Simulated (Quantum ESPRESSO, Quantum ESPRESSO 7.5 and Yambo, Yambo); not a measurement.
**BP (honeycomb monolayer): G0W0 on several meshes in Yambo**

Wanted: mesh dependence of G0W0 for BP (honeycomb monolayer).

Method: PBE and many-body steps on it, plane waves, in Quantum ESPRESSO 7.5 and Yambo 5.3.0.

This is a report of a sequence of runs, with most program output left out.

### 1. The structure

The cell holds 2 atoms: 1 B and 1 P. Its edges and angles: a = 3.213 Å, b = 3.213 Å, c = 14.000 Å, α = 90.0°, β = 90.0°, γ = 120.0°. Vacuum lies along c.

Coordinates:

```cif
data_structure
_symmetry_space_group_name_H-M 'P 1'
_symmetry_Int_Tables_number 1
_cell_length_a 3.2130
_cell_length_b 3.2130
_cell_length_c 14.0000
_cell_angle_alpha 90.000
_cell_angle_beta 90.000
_cell_angle_gamma 120.000
_cell_volume 125.16
loop_
_atom_site_label
_atom_site_type_symbol
_atom_site_fract_x
_atom_site_fract_y
_atom_site_fract_z
_atom_site_occupancy
B1 B 0.33333 0.66667 0.50000 1
P2 P 0.66667 0.33333 0.50000 1
```

The structure was relaxed with PBE. The runs that relaxed it are not among those shown.

### 2. Empty states on the mesh, 12×12×1 mesh, 170 bands

This step: Quantum ESPRESSO 7.5; DFT, PBE, plane waves, norm-conserving pseudopotentials.

The sums over transitions need many empty states on a uniform mesh; this step solves for them.

pw.in reads:

```
&control
  calculation = 'nscf'
  prefix = 'x'
  outdir = 'o'
  pseudo_dir = 'pseudo'
/
&system
  ibrav = 0
  nat = 2
  ntyp = 2
  ecutwfc = 68.0
  nbnd = 170
  force_symmorphic = .true.
/
&electrons
  conv_thr = 1e-9
  electron_maxstep = 80
  diago_full_acc = .true.
  diago_thr_init = 5e-6
/
ATOMIC_SPECIES
  B 10.81 B.upf
  P 30.974 P.upf
CELL_PARAMETERS angstrom
  3.2129855102 -0.0000000000 0.0000000000
  -1.6064927551 2.7825270738 0.0000000000
  0.0000000000 0.0000000000 14.0000000000
ATOMIC_POSITIONS crystal
  B 0.3333333333 0.6666666667 0.5000000000
  P 0.6666666667 0.3333333333 0.5000000000
K_POINTS automatic
  12 12 1 0 0 0
```

On the command line:

```console
OMP_NUM_THREADS=1 mpirun -n 4 pw.x -nk 4 -in pw.in > pw.out
```

Wall time 57 s (4 MPI ranks of Arm Neoverse V1, shared host); peak memory 0.68 GiB.

This step gave:

* gap: 0.8986 eV
* k of the valence top: 0.3333, 0.3333, 0
* k of the conduction bottom: 0.3333, 0.3333, 0
* least direct gap: 0.8986 eV
* k points computed: 19
* lowest point of the top converged band, above the valence top: 68.7837 eV

On this mesh the gap is 0.899 eV.

The density comes from a self-consistent run that is not shown.

### 3. Conversion and set-up

This step: Yambo 5.3.0; conversion and set-up on PBE, plane waves, norm-conserving pseudopotentials.

The states are converted to the many-body program's format and the q mesh is built.

On the command line:

```console
(cd o/x.save; p2y > p2y.log; mv SAVE ../..); yambo > setup.log
```

### 4. 12×12×1

Now the one-shot GW correction: screening in the RPA, then the self-energy of the levels asked for.

This step: G0W0 on PBE, plane waves, norm-conserving pseudopotentials.

gw2.in reads:

```
HF_and_locXC
gw0
dyson
ppa
em1d
rim_cut
rim_w
RandQpts= 3000000
RandGvec= 100 RL
CUTGeo= "slab z"
RandGvecW= 9 RL
EXXRLvcs= 68 Ry
VXCRLvcs= 272 Ry
Chimod= "HARTREE"
% BndsRnXp
 1 | 81 |
%
NGsBlkXp= 9.5 Ry
% LongDrXp
 1 | 1 | 0 |
%
% GbndRnge
 1 | 81 |
%
DysSolver= "n"
ExtendOut
PPAPntXp= 27.21138 eV
% QPkrange
 19 | 19 | 3 | 6 |
 1 | 1 | 3 | 6 |
%
```

On the command line:

```console
OMP_NUM_THREADS=1 mpirun -n 4 yambo -F gw2.in -J gw2 -C gw2 > gw2.log
```

This step gave:

* G0W0 gap on the points computed: 1.929 eV
* starting gap on the mesh: 0.8986 eV
* k of the valence top: 0.3333, 0.3333, 0
* k of the conduction bottom: 0.3333, 0.3333, 0
* least direct G0W0 gap on the computed points: 1.929 eV
* Z at the valence top: 0.7328
* Z at the conduction bottom: 0.7348

The gap on the mesh goes from 0.90 eV to 1.93 eV, a correction of +1.03 eV.

### 5. Empty states on the mesh, 6×6×1 mesh, 81 bands

This step: Quantum ESPRESSO 7.5; DFT, PBE, plane waves, norm-conserving pseudopotentials.

pw.in, as its differences from that of step 2:

```diff
@@ -11,3 +11,3 @@
   ecutwfc = 68.0
-  nbnd = 170
+  nbnd = 81
   force_symmorphic = .true.
@@ -31,2 +31,2 @@
 K_POINTS automatic
-  12 12 1 0 0 0
+  6 6 1 0 0 0
```

On the command line:

```console
OMP_NUM_THREADS=1 mpirun -n 4 pw.x -nk 4 -in pw.in > pw.out
```

Wall time 9.6 s (4 MPI ranks); peak memory 0.46 GiB; 38 s of CPU time.

Numbers from this step:

```yaml
gap: 0.8986 eV
k_of_the_valence_top: 0.3333, 0.3333, 0
k_of_the_conduction_bottom: 0.3333, 0.3333, 0
least_direct_gap: 0.8986 eV
k_points_computed: 7
lowest_point_of_the_top_converged_band_above_the_valence_top: 39.81 eV
```

On this mesh the gap is 0.899 eV.

### 6. Conversion and set-up

This step: Yambo 5.3.0; conversion and set-up on PBE, plane waves, norm-conserving pseudopotentials.

On the command line:

```console
(cd o/x.save; p2y > p2y.log; mv SAVE ../..); yambo > setup.log
```

### 7. 6×6×1

This step: G0W0 on PBE, plane waves, norm-conserving pseudopotentials.

gw11.in, as its differences from gw2.in of step 4:

```diff
@@ -28,3 +28,3 @@
 % QPkrange
- 19 | 19 | 3 | 6 |
+ 7 | 7 | 3 | 6 |
  1 | 1 | 3 | 6 |
```

On the command line:

```console
OMP_NUM_THREADS=1 mpirun -n 4 yambo -F gw11.in -J gw11 -C gw11 > gw11.log
```

Numbers from this step:

```
G0W0 gap on the points computed              : 1.843 eV
starting gap on the mesh                     : 0.8986 eV
k of the valence top                         : 0.3333, 0.3333, 0
k of the conduction bottom                   : 0.3333, 0.3333, 0
least direct G0W0 gap on the computed points : 1.843 eV
Z at the valence top                         : 0.6729
Z at the conduction bottom                   : 0.6686
```

Against G0W0 in Yambo (12×12×1 mesh, 81 bands, screening to 129.3 eV, Godby-Needs plasmon pole), the gap moves by −0.086 eV.

### 8. The runs together

| run | mesh | bands | screening cutoff (eV) | DFT gap (eV) | gap on the mesh (eV) | direct (eV) |
| --- | --- | --- | --- | --- | --- | --- |
| 12×12×1 | 12×12×1 | 81 | 129.3 | 0.899 | 1.929 | 1.929 |
| 6×6×1 | 6×6×1 | 81 | 129.3 | 0.899 | 1.843 | 1.843 |

### 9. Outcome

| Quantity | Value |
| --- | --- |
| 12×12×1 | 1.929 eV |
| 6×6×1 | 1.843 eV |
| known limits | not at the basis limit |

**Reading.** 6×6×1: −0.086 eV against 12×12×1. Bands and cutoff are finite, so the gap is not at the basis limit. The miss can reach some tenths of an eV and take either sign; the mesh is an error of its own. In the G0W0 runs levels were corrected at 2 k points alone, so a gap called «on the mesh» is the least over those, and an edge elsewhere would be missed.

[Paths, hosts, dates, memory and timing lines, banners, echoed tables and standing remarks are left out of the program output.]

[Logs are printed without paths, hosts, clocks, repeated set-up lines and the standing remarks that a program may print on its own settings, such as how far it seeks lower states.]

[Runs of the session that timed out or met a known fault of the program may be left out.]

[Hosts, paths, dates, database ids (printed as entryN), source tags and the programs' standing remarks are cut or masked in the printed files.]
